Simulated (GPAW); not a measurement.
# 1 ML Fe on Mo(110), 3 substrate layers: which magnetic order is lowest, part 2 of 2

Aim: find out whether 1 ML Fe on Mo(110), 3 substrate layers carries moments, and which collinear order costs least.

GPAW 26.7.0; PBE; plane waves with GPAW's PAW setups, scalar-relativistic.

So far, largest spin moment in the augmentation sphere (μB): step 2 (order 1, typed as ferro +) 2.72; step 3 (start 2: antiferro q=(1/2,1/2,0) +-) 2.61.

## Step 4: Run 3 (antiferro q=(0,1/2,0) +-)

Reversing part of the moments tests the sign of the couplings between them.

This order needs a doubled cell of 8 atoms. Its mesh is chosen so that both cells sample the same points.

Contents of order3.py:

```python
import json
import numpy as np
from ase import Atoms
from ase.parallel import paropen, parprint
from gpaw import GPAW

atoms = Atoms(['Mo', 'Mo', 'Mo', 'Mo', 'Mo', 'Mo', 'Fe', 'Fe'],
    cell=[[1.573415, -2.225145, 0.0],
         [3.14683, 4.45029, 0.0],
         [0.0, 0.0, 20.5485]],
    scaled_positions=[[0.0, 0.0, 0.340657],
         [0.0, 0.5, 0.340657],
         [0.5, 0.25, 0.448945],
         [0.5, 0.75, 0.448945],
         [0.0, 0.0, 0.557232],
         [0.0, 0.5, 0.557232],
         [0.5, 0.25, 0.659343],
         [0.5, 0.75, 0.659343]],
    pbc=True,
    magmoms=[0.0, 0.0, 0.0, 0.0, 0.0, 0.0, 2.8, -2.8])
atoms.calc = GPAW(mode={'name': 'pw', 'ecut': 500},
    xc='PBE',
    kpts={'size': (14, 7, 1), 'gamma': True},
    occupations={'name': 'fermi-dirac', 'width': 0.05},
    convergence={'density': 1e-05, 'energy': 1e-05},
    maxiter=250,
    symmetry={'tolerance': 1e-4},
    txt='order3.txt')
e = atoms.get_potential_energy(force_consistent=True)
res = {'free_energy': e, 'energy_sigma0': atoms.get_potential_energy(), 'fermi_energy': atoms.calc.get_fermi_level()}
res['moments'] = atoms.get_magnetic_moments().tolist()
res['total'] = atoms.get_magnetic_moment()
parprint('site moments (muB):', np.round(res['moments'], 3))
parprint(f"total moment: {res['total']:.3f} muB")
parprint(f'free energy: {e:.6f} eV')
atoms.calc.write('order3.gpw')
with paropen('results.json', 'w') as f:
    json.dump(res, f)
```

Started as:

```sh
OMP_NUM_THREADS=1 mpirun -n 4 gpaw python order3.py > order3.log
```

Numbers of over 12 decimals in the logs are rounded to 6 here.

What it wrote:

```text
site moments (muB): [-0.    -0.    -0.022  0.022  0.     0.     2.704 -2.704]
total moment: 0.000 muB
free energy: -80.431619 eV

--- order3.txt ---
Input parameters:
  mode=PW(ecut=500),
  convergence={'density': 1e-05, 'energy': 1e-05},
  kpts=MonkhorstPack(size=(14, 7, 1), gamma=True),
  maxiter=250,
  occupations=Occupations(name='fermi-dirac', width=0.05),
  symmetry=Symmetry(tolerance=0.0001),
  xc=XC(name='PBE')
[...]
|         44 |         1.525 |     1.000 |         1.525 |     1.000 |
[...]
|         54 |         3.726 |     0.000 |         3.726 |     0.000 |
|         55 |         4.023 |     0.000 |         4.023 |     0.000 |
|         56 |         4.115 |     0.000 |         4.115 |     0.000 |
|        ... |               |           |               |           |
|         63 |         4.955 |     0.000 |         4.956 |     0.000 |

No gap
No difference between direct/indirect transitions

[key lines of the parts left out:]
Free energy:     -80.431619
Converged in 28 steps
dipole moment: (-47.036482, -0.000025, 0.050959)  # |e|*Ang
Fermi level: 2.682
```

Run time: 8.2 min. Hardware: 4 MPI ranks of Arm Neoverse V2, shared host; peak memory 2 GiB; 33 min of CPU time.

Spin moment in the augmentation sphere by atom:

| atom | spin moment in the augmentation sphere (μB) |
| --- | --- |
| Mo1 | 0.00 |
| Mo2 | 0.00 |
| Mo3 | -0.02 |
| Mo4 | 0.02 |
| Mo5 | 0.00 |
| Mo6 | 0.00 |
| Fe7 | 2.70 |
| Fe8 | -2.70 |

Numbers from this step:

```
magnetization : 0 μB
final state   : antiferromagnetic
```

It lies 34.9 meV a seeded atom over the first start, and its largest moment is 2.70 μB against 2.72 μB.

## Step 5: Run 4 (no spin polarisation)

A run without seeds gives the energy of the state without moments.

Contents of nospin.py:

```python
import json
import numpy as np
from ase import Atoms
from ase.parallel import paropen, parprint
from gpaw import GPAW

atoms = Atoms(['Mo', 'Mo', 'Mo', 'Fe'],
    cell=[[1.573415, -2.225145, 0.0],
         [1.573415, 2.225145, 0.0],
         [0.0, 0.0, 20.5485]],
    scaled_positions=[[0.0, 0.0, 0.340657],
         [0.5, 0.5, 0.448945],
         [0.0, 0.0, 0.557232],
         [0.5, 0.5, 0.659343]],
    pbc=True)
atoms.calc = GPAW(mode={'name': 'pw', 'ecut': 500},
    xc='PBE',
    kpts={'size': (14, 14, 1), 'gamma': True},
    occupations={'name': 'fermi-dirac', 'width': 0.05},
    convergence={'density': 1e-05, 'energy': 1e-05},
    maxiter=250,
    symmetry={'tolerance': 1e-4},
    txt='nospin.txt')
e = atoms.get_potential_energy(force_consistent=True)
res = {'free_energy': e, 'energy_sigma0': atoms.get_potential_energy(), 'fermi_energy': atoms.calc.get_fermi_level()}
parprint(f'free energy: {e:.6f} eV')
atoms.calc.write('nospin.gpw')
with paropen('results.json', 'w') as f:
    json.dump(res, f)
```

Started as:

```sh
OMP_NUM_THREADS=1 mpirun -n 4 gpaw python nospin.py > nospin.log
```

What it wrote:

```text
free energy: -39.567973 eV

--- nospin.txt ---
Input parameters:
  mode=PW(ecut=500),
  convergence={'density': 1e-05, 'energy': 1e-05},
  kpts=MonkhorstPack(size=(14, 14, 1), gamma=True),
  maxiter=250,
  occupations=Occupations(name='fermi-dirac', width=0.05),
  symmetry=Symmetry(tolerance=0.0001),
  xc=XC(name='PBE')

Diagonalizing LCAO Hamiltonian
Converting LCAO to pw mode

           Fe

       Mo

           Mo

[...]
|          0 |       -58.797 |     2.000 |
|        ... |               |           |
|         18 |         0.882 |     2.000 |
|         19 |         1.163 |     2.000 |
|         20 |         1.332 |     2.000 |
|         21 |         1.380 |     2.000 |
[...]
|         30 |         3.964 |     0.000 |
|         31 |         4.181 |     0.000 |
|         32 |         4.249 |     0.000 |
|         33 |         6.915 |     0.000 |

No gap
No difference between direct/indirect transitions

[key lines of the parts left out:]
Free energy:     -39.567973
Converged in 22 steps
dipole moment: (-23.528170, 0.000000, 0.009913)  # |e|*Ang
Fermi level: 2.574
```

Elapsed: 51 s, on 4 MPI ranks; peak memory 0.93 GiB; 3.4 min of CPU time.

This step gave:

```
final state : non-magnetic (no spin polarisation)
```

It lies 683 meV a seeded atom over the first start.

## Step 6: The states side by side

These are free energies at a smearing of 0.05 eV, so its entropy term is in the differences. They are divided by the number of seeded atoms, so that cells of unlike size compare. Wavevectors q in the names are fractions of the reciprocal vectors of the first run's cell.

Orders:

| start | final state | typed order kept | energy over the lowest (meV a seeded atom) | largest site moment (μB) | net moment (μB a primitive cell) | mesh matched | CPU time (s) |
| --- | --- | --- | --- | --- | --- | --- | --- |
| ferro + | ferromagnetic | yes | 0 | 2.722 | 2.824 | yes | 514.4 |
| antiferro q=(1/2,1/2,0) +- | antiferromagnetic | yes | 161.7 | 2.611 | 0 | yes | 2895 |
| antiferro q=(0,1/2,0) +- | antiferromagnetic | yes | 34.89 | 2.704 | 0 | yes | 1979 |
| no spin polarisation | non-magnetic | - | 682.7 | 0 | 0 | yes | 203.1 |

## Step 7: Results

| Quantity | Value |
| --- | --- |
| lowest state found | ferromagnetic (typed ferro +) |
| largest site moment | 2.72 μB |
| next state | antiferromagnetic, 34.9 meV a seeded atom higher |
| energy gained by spin polarisation | 683 meV a seeded atom |

**Reading.** The lowest state found is ferromagnetic, reached from the start ferro +, with moments up to 2.72 μB. The next state costs 35 meV a seeded atom. This is the lowest of 4 finished starts, no proof of the ground state.

[Logs and program files are shortened in this print: banners, set-up blocks, solver, clock and traceback lines can be left out without a mark of their own.]

[Logs are printed without paths, hosts, clocks, repeated set-up lines and the standing remarks that a program may print on its own settings, such as how far it seeks lower states.]

[Hosts, paths, dates, database ids (printed as entryN), source tags and the programs' standing remarks are cut or masked in the printed files.]

[Where a cell is said to come from a database of computed structures, the database is the Materials Project.]
